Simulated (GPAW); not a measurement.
## Quasiparticle gap of HfSeS (1T multilayer) in GPAW

Wanted: ground state, empty states, screening and self-energy for HfSeS (1T multilayer).

Calculated with GPAW 26.7.0; LDA and many-body steps on it, plane waves.

## Step 1: Starting point

The cell holds 6 atoms: 2 Hf, 2 S and 2 Se. Cell: a = 3.705 Å, b = 3.705 Å, c = 20.100 Å, α = 90.0°, β = 90.0°, γ = 120.0°. It derives from HfSeS. Vacuum lies along c.

The start is a generated structure, not a measured one. Spin-orbit coupling is left out unless a step names it.

## Step 2: Relaxation

This step: GPAW 26.7.0; DFT, LDA, plane waves, PAW.

A relaxation at this level of theory: leftover forces would pass straight into the levels.

Contents of run.py:

```python
import json
import numpy as np
from gpaw.mpi import world
from ase import Atoms
from ase.constraints import FixSymmetry
from ase.filters import FrechetCellFilter
from ase.optimize import BFGS
from gpaw import GPAW, PW, FermiDirac

atoms = Atoms(['Hf', 'S', 'Se', 'Hf', 'S', 'Se'],
    cell=[[3.7050000000, 0.0000000000, 0.0000000000],
      [-1.8525000000, 3.2086241210, 0.0000000000],
      [0.0000000000, 0.0000000000, 20.1000000000]],
    scaled_positions=[[0.0000000000, 0.0000000000, 0.3495024876],
      [0.3333333333, 0.6666666667, 0.4241293532],
      [0.6666666667, 0.3333333333, 0.2748756218],
      [0.0000000000, 0.0000000000, 0.6504975124],
      [0.3333333333, 0.6666666667, 0.7251243782],
      [0.6666666667, 0.3333333333, 0.5758706468]],
    pbc=(True, True, False))
atoms.set_constraint(FixSymmetry(atoms))
atoms.calc = GPAW(mode=PW(550),
    xc='LDA',
    kpts={'size': (9, 9, 1), 'gamma': True},
    occupations=FermiDirac(0.02),
    convergence={'density': 1e-5},
    txt='relax.txt')
steps = []
opt = BFGS(FrechetCellFilter(atoms, mask=[1, 1, 0, 0, 0, 1]), logfile='bfgs.log')
opt.attach(lambda: steps.append([atoms.get_potential_energy(), atoms.cell[:], atoms.positions.copy(), atoms.get_forces()]))
converged = opt.run(fmax=0.03, steps=50)
res = {'converged': bool(converged), 'steps': steps, 'cell': atoms.cell[:], 'frac': atoms.get_scaled_positions()}

if world.rank == 0:
    with open('result.json', 'w') as f:
        json.dump(res, f, default=lambda x: x.tolist())
```

Started as:

```console
$ mpirun -n 8 gpaw python run.py
```

Numbers of over 12 decimals in the logs are rounded to 6 here.

The log of the run:

```text
Step     Time          Energy          fmax
BFGS:    0       -42.642568        1.731410
BFGS:    1       -42.769787        1.186101
BFGS:    2       -42.909413        0.400870
[...]
BFGS:   16       -42.960104        0.063852
BFGS:   17       -42.960607        0.016629
```

It took 5.5 min on 8 MPI ranks of Arm Neoverse V1, shared host; peak memory 2.5 GiB; 34 min of CPU time.

Step by step:

```
step  energy less that of the first step (eV)  largest force (eV/Å)
   1                                   0.0000                1.7314
   2                                  -0.1272                1.1861
   3                                  -0.2668                0.2794
   4                                  -0.2730                0.1841
   5                                  -0.2920                0.2390
   6                                  -0.2956                0.2622
   7                                  -0.3019                0.2291
   8                                  -0.3069                0.1935
   9                                  -0.3101                0.0856
  10                                  -0.3108                0.0357
  11                                  -0.3109                0.0325
  12                                  -0.3110                0.0417
  13                                  -0.3114                0.0583
  14                                  -0.3122                0.0789
  15                                  -0.3139                0.1020
  16                                  -0.3162                0.1008
  17                                  -0.3175                0.0639
  18                                  -0.3180                0.0166
```

The atoms that moved most (Å):

```
atom     dx     dy      dz  length
 Hf1  0.000  0.000   0.179   0.179
 Se6  0.000  0.000  -0.144   0.144
  S5  0.000  0.000  -0.143   0.143
  S2  0.000  0.000   0.071   0.071
 Se3  0.000  0.000   0.067   0.067
 Hf4  0.000  0.000  -0.029   0.029
```

Final coordinates:

```xyz
6
Lattice="3.6180 0.0000 0.0000 -1.8090 3.1333 0.0000 0.0000 0.0000 20.1000" Properties=species:S:1:pos:R:3
Hf    0.0000    0.0000    7.2037
S     0.0000    2.0888    8.5952
Se    1.8090    1.0444    5.5917
Hf    0.0000    0.0000   13.0453
S     0.0000    2.0888   14.4317
Se    1.8090    1.0444   11.4308
```

## Step 3: Ground state

The ground-state density comes first.

Contents of run.py:

```python
import json
import numpy as np
from gpaw.mpi import world
from ase import Atoms
from gpaw import GPAW, PW, FermiDirac

atoms = Atoms(['Hf', 'S', 'Se', 'Hf', 'S', 'Se'],
    cell=[[3.6179830313, 0.0000000000, 0.0000000000],
      [-1.8089915157, 3.1332652156, 0.0000000000],
      [0.0000000000, 0.0000000000, 20.1000000000]],
    scaled_positions=[[0.0000000000, 0.0000000000, 0.3583951532],
      [0.3333333333, 0.6666666667, 0.4276239427],
      [0.6666666667, 0.3333333333, 0.2781936082],
      [0.0000000000, 0.0000000000, 0.6490198730],
      [0.3333333333, 0.6666666667, 0.7179932233],
      [0.6666666667, 0.3333333333, 0.5686948156]],
    pbc=(True, True, False))
calc = GPAW(mode=PW(450),
    xc='LDA',
    kpts={'size': (12, 12, 1), 'gamma': True},
    occupations=FermiDirac(0.001),
    nbands=-9,
    convergence={'density': 1e-6, 'bands': -3},
    maxiter=100,
    txt='gs.txt')
atoms.calc = calc
res = {'energy': atoms.get_potential_energy(), 'forces': atoms.get_forces(), 'stress': atoms.get_stress()}
kpts = calc.get_ibz_k_points()
res['kpts'] = kpts
res['eigenvalues'] = [calc.get_eigenvalues(kpt=k) for k in range(len(kpts))]
res['n_electrons'] = calc.get_number_of_electrons()
calc.write('gs.gpw')

if world.rank == 0:
    with open('result.json', 'w') as f:
        json.dump(res, f, default=lambda x: x.tolist())
```

Started as:

```console
$ mpirun -n 8 gpaw python run.py
```

The log of the run:

```text
__  _  _
 | _ |_)|_||  |
 |__||  | ||/\| - 26.7.0

Input parameters:
  mode=PW(ecut=450.000000),
  convergence={'density': 1e-06, 'bands': -3},
  kpts=MonkhorstPack(size=(12, 12, 1), gamma=True),
  maxiter=100,
  nbands=-9,
  occupations=Occupations(name='fermi-dirac', width=0.001, fixmagmom=False),
  xc=XC(name='LDA')
  [... matrices ...]
Diagonalizing LCAO Hamiltonian
Converting LCAO to pw mode

         S

       Hf
            Se

         S

       Hf

            Se

Atoms  # Å, Bohr magnetons
|   | symbol |         x |        y |         z |    initial magnetic moments |
| 0 |     Hf |  0.000000 | 0.000000 |  7.203743 | ( 0.0000,  0.0000,  0.0000) |
| 1 |      S | -0.000000 | 2.088843 |  8.595241 | ( 0.0000,  0.0000,  0.0000) |
| 2 |     Se |  1.808992 | 1.044422 |  5.591692 | ( 0.0000,  0.0000,  0.0000) |
| 3 |     Hf |  0.000000 | 0.000000 | 13.045299 | ( 0.0000,  0.0000,  0.0000) |
| 4 |      S | -0.000000 | 2.088843 | 14.431664 | ( 0.0000,  0.0000,  0.0000) |
| 5 |     Se |  1.808992 | 1.044422 | 11.430766 | ( 0.0000,  0.0000,  0.0000) |

Unit cell  # Å
| periodic |         x |        y |         z |   lengths |     angles |
|      yes |  3.617983 | 0.000000 |  0.000000 |  3.617983 |  90.000000 |
|      yes | -1.808992 | 3.133265 |  0.000000 |  3.617983 |  90.000000 |
|       no |  0.000000 | 0.000000 | 20.100000 | 20.100000 | 120.000000 |

Number of symmetries: 6
Symmetry operations  # r_c * U_cc + t_c -> r_c
|   | kind |            matrix            |
| 0 |  σ   |  1, 1, 0,  0,-1, 0,  0, 0, 1 |
| 1 |  E   |  1, 0, 0,  0, 1, 0,  0, 0, 1 |
| 2 |  C3  |  0, 1, 0, -1,-1, 0,  0, 0, 1 |
| 3 |  σ   |  0,-1, 0, -1, 0, 0,  0, 0, 1 |
| 4 |  σ   | -1, 0, 0,  1, 1, 0,  0, 0, 1 |
| 5 |  C3  | -1,-1, 0,  1, 0, 0,  0, 0, 1 |

BZ-sampling:
  Number of BZ points: 144
  Number of IBZ points: 19

  Monkhorst-Pack size: [12, 12, 1]
  Monkhorst-Pack shift: [0.041667, 0.041667, 0.0]

K-points  # in reciprocal-cell coordinates
|     |                                coordinates |     weight |
|   0 | ( -0.00000000,  -0.00000000,   0.00000000) | 0.00694444 |
|   1 | (  0.08333333,  -0.00000000,   0.00000000) | 0.04166667 |
|   2 | (  0.16666667,  -0.08333333,   0.00000000) | 0.04166667 |
|   3 | (  0.16666667,  -0.00000000,   0.00000000) | 0.04166667 |
|   4 | (  0.25000000,  -0.08333333,   0.00000000) | 0.08333333 |
|   5 | (  0.25000000,  -0.00000000,   0.00000000) | 0.04166667 |
|   6 | (  0.33333333,  -0.16666667,   0.00000000) | 0.04166667 |
|   7 | (  0.33333333,  -0.08333333,   0.00000000) | 0.08333333 |
|   8 | (  0.33333333,  -0.00000000,   0.00000000) | 0.04166667 |
|   9 | (  0.33333333,   0.33333333,   0.00000000) | 0.01388889 |
| ... |                                            |            |
|  18 | (  0.50000000,   0.50000000,   0.00000000) | 0.02083333 |

Plane wave coefficients: 4971
Cutoff: 450.000000 eV

Spin-components: 1 (collinear spins)
Bands:           33
Projectors:      32
Spin-degeneracy: 2
Datatype:        complex128

  Storage: CPU
  Wave functions: 49_568_112 bytes (6_196_014 per core)
  Projectors: 46_563_984 bytes (5_820_498 per core)
  [... matrices ...]
Parallelization:
  kpt:    4
  domain: 2
  band:   1

Density:
  Valence electrons: 48.0
  Components: 1
  Grid points: [ 18  18 100]
  Charge: 0.0  # |e|

Potential:
  Grid points: [ 18  18 100]

species:
  Hf:
    name:    Hafnium
    Z:       72.0
    valence: 12
    core:    60
    charge:  0.0  # [|e|]
    compensation charges:
      type: gauss
      rc: 0.41  # [Å]
      lmax: 2
    cutoffs:
      filter: 2.36  # [Å]
      core: 4.02  # [Å]
    projectors
    | kind |    occ | energy [eV] | rcut [Å] |
    |   5s |  2.000 |     -66.988 |    1.397 |
    |   6s |  2.000 |      -5.250 |    1.397 |
    |   5p |  6.000 |     -35.740 |    1.307 |
    |   6p |  0.000 |      -1.470 |    1.307 |
    |   5d |  2.000 |      -2.880 |    1.334 |
    |    d |        |      24.331 |    1.334 |

    Using partial waves for Hf as LCAO basis

  S:
    name:    Sulfur
    Z:       16.0
    valence: 6
    core:    10
    charge:  0.0  # [|e|]
    compensation charges:
      type: gauss
      rc: 0.24  # [Å]
      lmax: 2
    cutoffs:
      filter: 1.77  # [Å]
      core: 1.66  # [Å]
    projectors
    | kind |    occ | energy [eV] | rcut [Å] |
    |   3s |  2.000 |     -17.278 |    0.974 |
    |   3p |  4.000 |      -7.106 |    0.979 |
    |    s |        |       9.933 |    0.974 |
    |    p |        |      20.105 |    0.979 |
    |    d |        |       0.000 |    0.900 |

    Using partial waves for S as LCAO basis

  Se:
    name:    Selenium
    Z:       34.0
    valence: 6
    core:    28
    charge:  0.0  # [|e|]
    compensation charges:
      type: gauss
      rc: 0.27  # [Å]
      lmax: 2
    cutoffs:
      filter: 1.77  # [Å]
      core: 2.67  # [Å]
    projectors
    | kind |    occ | energy [eV] | rcut [Å] |
    |   4s |  2.000 |     -17.472 |    0.847 |
    |   4p |  4.000 |      -6.656 |    1.005 |
    |    s |        |       9.739 |    0.847 |
    |    p |        |      20.555 |    1.005 |
    |    d |        |       0.000 |    0.847 |

    Using partial waves for Se as LCAO basis

Reference energy: -972966.172144  # eV

eigensolver:
  PPCG
  Converge bands: -3
  niter=2

density mixing:
  MSR1-Mixer
  Pratt-step length: 0.05
  Maximum mixing coefficient: 0.75
  Old densities: 10
  SVD Regularization: 0.005
  Good broyden scale: 1.0
  Trust region scale: 1.0
  Backstep threshold: 4.0
  History deletion threshold: 6.0
  Fourier metric: weight=20.0, sigma=0.015

occupation numbers:
  Fermi-Dirac:
    width: 0.0010  # eV

poisson solver:
  ecut: 3600.000000  # eV

xc functional:
  name: None

Initialization done in: 2.693 s

convergence criteria:
- Maximum integral of absolute [dens]ity change: 1e-06 electrons / valence electron
- Maximum [total energy] change in last 3 cyles: 0.0005 eV / valence electron
- Maximum integral of absolute [eigenst]ate change: 4e-08 eV^2 / valence electron
maximum number of iterations: 100

SCF iterations
|iter     |     time |      energy | eigst |  dens |
|iter:   1|  |  -44.165651 | +0.65 |       |
|iter:   2|  |  -43.921702 | -0.81 | -1.06 |
|iter:   3|  |  -43.057865 | -0.78 | -1.12 |
|iter:   4|  |  -42.977167 | -1.04 | -1.51 |
|iter:   5|  |  -43.021908 | -1.42 | -1.82 |
|iter:   6|  |  -42.953260 | -1.74 | -1.86 |
|iter:   7|  |  -42.950991 | -2.34 | -2.16 |
|iter:   8|  |  -42.943686c| -2.82 | -2.40 |
|iter:   9|  |  -42.943664c| -3.90 | -3.19 |
|iter:  10|  |  -42.943652c| -5.07 | -3.49 |
|iter:  11|  |  -42.943652c| -5.90 | -3.87 |
|iter:  12|  |  -42.943652c| -6.51 | -4.62 |
|iter:  13|  |  -42.943652c| -6.99 | -5.16 |
|iter:  14|  |  -42.943652c| -7.39 | -5.65 |
|iter:  15|  |  -42.943652c| -7.63c| -6.22c|

Converged in 15 steps
SCF loop duration: 20.070 s (1.338 s/step)
Energy contributions relative to reference atoms: (reference = -972966.172144)
  [... matrices ...]
Energy contributions:
  Kinetic:          52.906836
  Coulomb:         -54.929084
  Zero:             -0.861686
  External:          0.000000
  Xc:              -40.059718
  Entropy:          -0.000000
  Spinorbit:         0.000000
  ----------------------------
  Free energy:     -42.943652
  Extrapolated:    -42.943652

dipole moment: (-12.189901, -23.381281, 0.006868)  # |e|*Ang

Fermi level: 1.538
Eigenvalues  # (at kpt = [-0.000, -0.000, 0.000])
| band index |      eig [eV] | occ [0-2] |
|          0 |       -60.902 |     2.000 |
|        ... |               |           |
|         16 |        -1.747 |     2.000 |
|         17 |        -1.747 |     2.000 |
|         18 |        -0.674 |     2.000 |
|         19 |         0.516 |     2.000 |
|         20 |         1.174 |     2.000 |
|         21 |         1.174 |     2.000 |
|         22 |         1.289 |     2.000 |
|         23 |         1.289 |     2.000 |
|         24 |         2.681 |     0.000 |
[...]
|         31 |         6.338 |     0.000 |
|         32 |         6.342 |     0.000 |

Gap: 0.450 eV
Transition (v -> c):
  (s=0, k=0, n=23, [-0.00, -0.00, 0.00]) -> (s=0, k=18, n=24, [0.50, 0.50, 0.00])
Direct/indirect transitions are different
Direct gap: 1.392 eV
Transition at: (s=0, k=0, n=23, [-0.00, -0.00, 0.00])
vacuum-level: 7.084  # V

Forces  # eV/Ang
|        x |       y |        z |
|  0.00000 | 0.00000 |  0.00332 |  # Hf   0
| -0.00000 | 0.00000 | -0.00238 |  # S    1
|  0.00000 | 0.00000 | -0.00379 |  # Se   2
|  0.00000 | 0.00000 |  0.01973 |  # Hf   3
| -0.00000 | 0.00000 | -0.00922 |  # S    4
|  0.00000 | 0.00000 | -0.00775 |  # Se   5

Force computation time: 0.186  # s

Stress tensor  # eV/Ang^3
|        x |        y |        z |
| 0.000715 | 0.000000 | 0.000000 |
| 0.000000 | 0.000715 | 0.000000 |
| 0.000000 | 0.000000 | 0.000404 |

Stress computation time: 1.221  # s

# Writing to gs.gpw (mode='')
  [... matrices ...]
```

Elapsed: 27 s, on 8 MPI ranks; peak memory 1.5 GiB.

This step gave:

| Property | Result |
| --- | --- |
| total energy | -42.94 eV |
| gap | 0.4501 eV |
| k of the valence top | 0, 0, 0 |
| k of the conduction bottom | 0.5, 0.5, 0 |
| least direct gap | 1.392 eV |

The gap is indirect, with the least direct gap 0.94 eV higher.

## Step 4: Bands along the symmetry lines

The cheap functional maps the bands first; the places of the edges decide which points the dearer methods must see.

Contents of run.py:

```python
import json
import numpy as np
from gpaw.mpi import world
from gpaw import GPAW

path = [[0.000000, 0.000000, 0.000000],
    [0.062500, 0.000000, 0.000000],
    [0.125000, 0.000000, 0.000000],
    [0.187500, 0.000000, 0.000000],
    [0.250000, 0.000000, 0.000000],
    [0.312500, 0.000000, 0.000000],
    [0.375000, 0.000000, 0.000000],
    [0.437500, 0.000000, 0.000000],
    [0.500000, 0.000000, 0.000000],
    [0.479167, 0.041667, 0.000000],
    [0.458333, 0.083333, 0.000000],
    [0.437500, 0.125000, 0.000000],
    [0.416667, 0.166667, 0.000000],
    [0.395833, 0.208333, 0.000000],
    [0.375000, 0.250000, 0.000000],
    [0.354167, 0.291667, 0.000000],
    [0.333333, 0.333333, 0.000000],
    [0.291667, 0.291667, 0.000000],
    [0.250000, 0.250000, 0.000000],
    [0.208333, 0.208333, 0.000000],
    [0.166667, 0.166667, 0.000000],
    [0.125000, 0.125000, 0.000000],
    [0.083333, 0.083333, 0.000000],
    [0.041667, 0.041667, 0.000000],
    [0.000000, 0.000000, 0.000000]]
calc = GPAW('gs.gpw').fixed_density(kpts=path,
    symmetry='off',
    nbands=34,
    convergence={'bands': 30},
    txt='bands.txt')
res = {}
kpts = calc.get_ibz_k_points()
res['kpts'] = kpts
res['eigenvalues'] = [calc.get_eigenvalues(kpt=k) for k in range(len(kpts))]
res['n_electrons'] = calc.get_number_of_electrons()

if world.rank == 0:
    with open('result.json', 'w') as f:
        json.dump(res, f, default=lambda x: x.tolist())
```

Started as:

```console
$ mpirun -n 8 gpaw python run.py
```

The log of the run:

```text
Diagonalizing LCAO Hamiltonian
Converting LCAO to pw mode
convergence criteria:
- Maximum integral of absolute [eigenst]ate change: 4e-08 eV^2 / valence electron
maximum number of iterations: 100

SCF iterations
|iter     |     time |      energy | eigst |  dens |
|iter:   1|  |             | +0.40 |       |
|iter:   2|  |             | -0.84 |       |
|iter:   3|  |             | -1.84 |       |
[...]
|iter:  12|  |             | -6.63 |       |
|iter:  13|  |             | -7.11 |       |
|iter:  14|  |             | -7.59c|       |
SCF steps: 14
  __  _  _
 | _ |_)|_||  |
 |__||  | ||/\| - 26.7.0

Input parameters:
  mode=PW(ecut=450.000000),
  convergence={'bands': 30},
  gpts=array([ 18,  18, 100]),
  kpts=KPoints(kpts=array([[0.      , 0.      , 0.      ],
         [0.0625  , 0.      , 0.      ],
         [0.125   , 0.      , 0.      ],
         [0.1875  , 0.      , 0.      ],
[...]
[0.479167, 0.041667, 0.      ],
         [0.458333, 0.083333, 0.      ],
[...]
[0.416667, 0.166667, 0.      ],
[...]
[0.25    , 0.25    , 0.      ],
[...]
[0.125   , 0.125   , 0.      ],
         [0.083333, 0.083333, 0.      ],
         [0.041667, 0.041667, 0.      ],
         [0.      , 0.      , 0.      ]])),
  maxiter=100,
  nbands=34,
  occupations=Occupations(name='fermi-dirac', width=0.001, fixmagmom=False),
  parallel={},
  symmetry=Symmetry(point_group=False, time_reversal=False),
  xc=XC(name='LDA')
  [... matrices ...]
timing:  # [seconds]
  Total: 0.104  # ━━━━━━━━━━━━━━━━━━━━━━━━━━━━━━━━━━━━━━━━━━━━━━━━━━━━━━━━━━━
```

Run time: 38 s. Hardware: 8 MPI ranks; peak memory 1.6 GiB; 3.7 min of CPU time.

Numbers from this step:

```
gap                        : 0.4501 eV
k of the valence top       : 0, 0, 0
k of the conduction bottom : 0.5, 0, 0
least direct gap           : 1.392 eV
```

The gap is 0.450 eV, as in the run before at this level.

Electronic bands along the path, in eV, zero at the top of the highest filled band:

```
  point  band 21  band 22  band 23  band 24  band 25  band 26  band 27  band 28
      Γ    -0.12    -0.12     0.00     0.00     1.39     1.39     1.43     1.43
halfway    -1.25    -1.15    -1.00    -0.80     0.92     0.96     2.71     2.78
      M    -2.12    -1.45    -1.33    -1.14     0.45     0.55     3.49     3.50
halfway    -2.47    -2.17    -1.96    -1.68     1.31     1.53     3.18     3.24
      K    -2.34    -2.31    -2.20    -2.18     2.15     2.23     2.68     2.84
halfway    -1.84    -1.79    -1.13    -0.97     1.56     1.68     2.04     2.23
      Γ    -0.12    -0.12     0.00     0.00     1.39     1.39     1.43     1.43
```

## Step 5: Empty states on the mesh, 9×9×1 mesh, 380 bands

The sums over transitions need many empty states on a uniform mesh; this step solves for them.

Contents of run.py:

```python
import json
import numpy as np
from gpaw.mpi import world
from gpaw import GPAW

calc = GPAW('gs.gpw').fixed_density(kpts={'size': (9, 9, 1), 'gamma': True},
    parallel={'domain': 1, 'band': 1},
    txt='nscf.txt')
calc.diagonalize_full_hamiltonian(nbands=380)
calc.write('full.gpw', mode='all')
res = {}
kpts = calc.get_ibz_k_points()
res['kpts'] = kpts
res['eigenvalues'] = [calc.get_eigenvalues(kpt=k) for k in range(len(kpts))]
res['n_electrons'] = calc.get_number_of_electrons()

if world.rank == 0:
    with open('result.json', 'w') as f:
        json.dump(res, f, default=lambda x: x.tolist())
```

Started as:

```console
$ mpirun -n 8 gpaw python run.py
```

The log of the run:

```text
Diagonalizing LCAO Hamiltonian
Converting LCAO to pw mode
convergence criteria:
- Maximum integral of absolute [eigenst]ate change: 4e-08 eV^2 / valence electron
maximum number of iterations: 100

SCF iterations
|iter     |     time |      energy | eigst |  dens |
|iter:   1|  |             | +0.39 |       |
|iter:   2|  |             | -0.83 |       |
|iter:   3|  |             | -1.79 |       |
[...]
|iter:  14|  |             | -7.00 |       |
|iter:  15|  |             | -7.37 |       |
|iter:  16|  |             | -7.70c|       |
SCF steps: 16
  __  _  _
 | _ |_)|_||  |
 |__||  | ||/\| - 26.7.0

Input parameters:
  mode=PW(ecut=450.000000),
  convergence={'density': 1e-06, 'bands': -3},
  gpts=array([ 18,  18, 100]),
  kpts=MonkhorstPack(size=(9, 9, 1), gamma=True),
  maxiter=100,
  nbands=33,
  occupations=Occupations(name='fermi-dirac', width=0.001, fixmagmom=False),
  parallel={'domain': 1, 'band': 1},
  xc=XC(name='LDA')
Matrix size: 4941x4941
# Writing to full.gpw (mode='all')
  [... matrices ...]

timing:  # [seconds]
  Total: 297.083  # ━━━━━━━━━━━━━━━━━━━━━━━━━━━━━━━━━━━━━━━━━━━━━━━━━━━━━━━━━
```

Wall time 5.4 min (8 MPI ranks); peak memory 14 GiB; 38 min of CPU time.

This step gave:

```yaml
gap: 0.4702 eV
k_of_the_valence_top: 0, 0, 0
k_of_the_conduction_bottom: 0.4444, 0, 0
least_direct_gap: 1.392 eV
k_points_computed: 12
lowest_point_of_the_top_converged_band_above_the_valence_top: 73.1157 eV
```

On this mesh the gap is 0.470 eV.

[end of part 1 of 2]

[Paths, hosts, dates, memory and timing lines, banners, echoed tables and standing remarks are left out of the program output.]

[Logs are printed without paths, hosts, clocks, repeated set-up lines and the standing remarks that a program may print on its own settings, such as how far it seeks lower states.]

[Runs of the session that timed out or met a known fault of the program may be left out.]

[Hosts, paths, dates, database ids (printed as entryN), source tags and the programs' standing remarks are cut or masked in the printed files.]
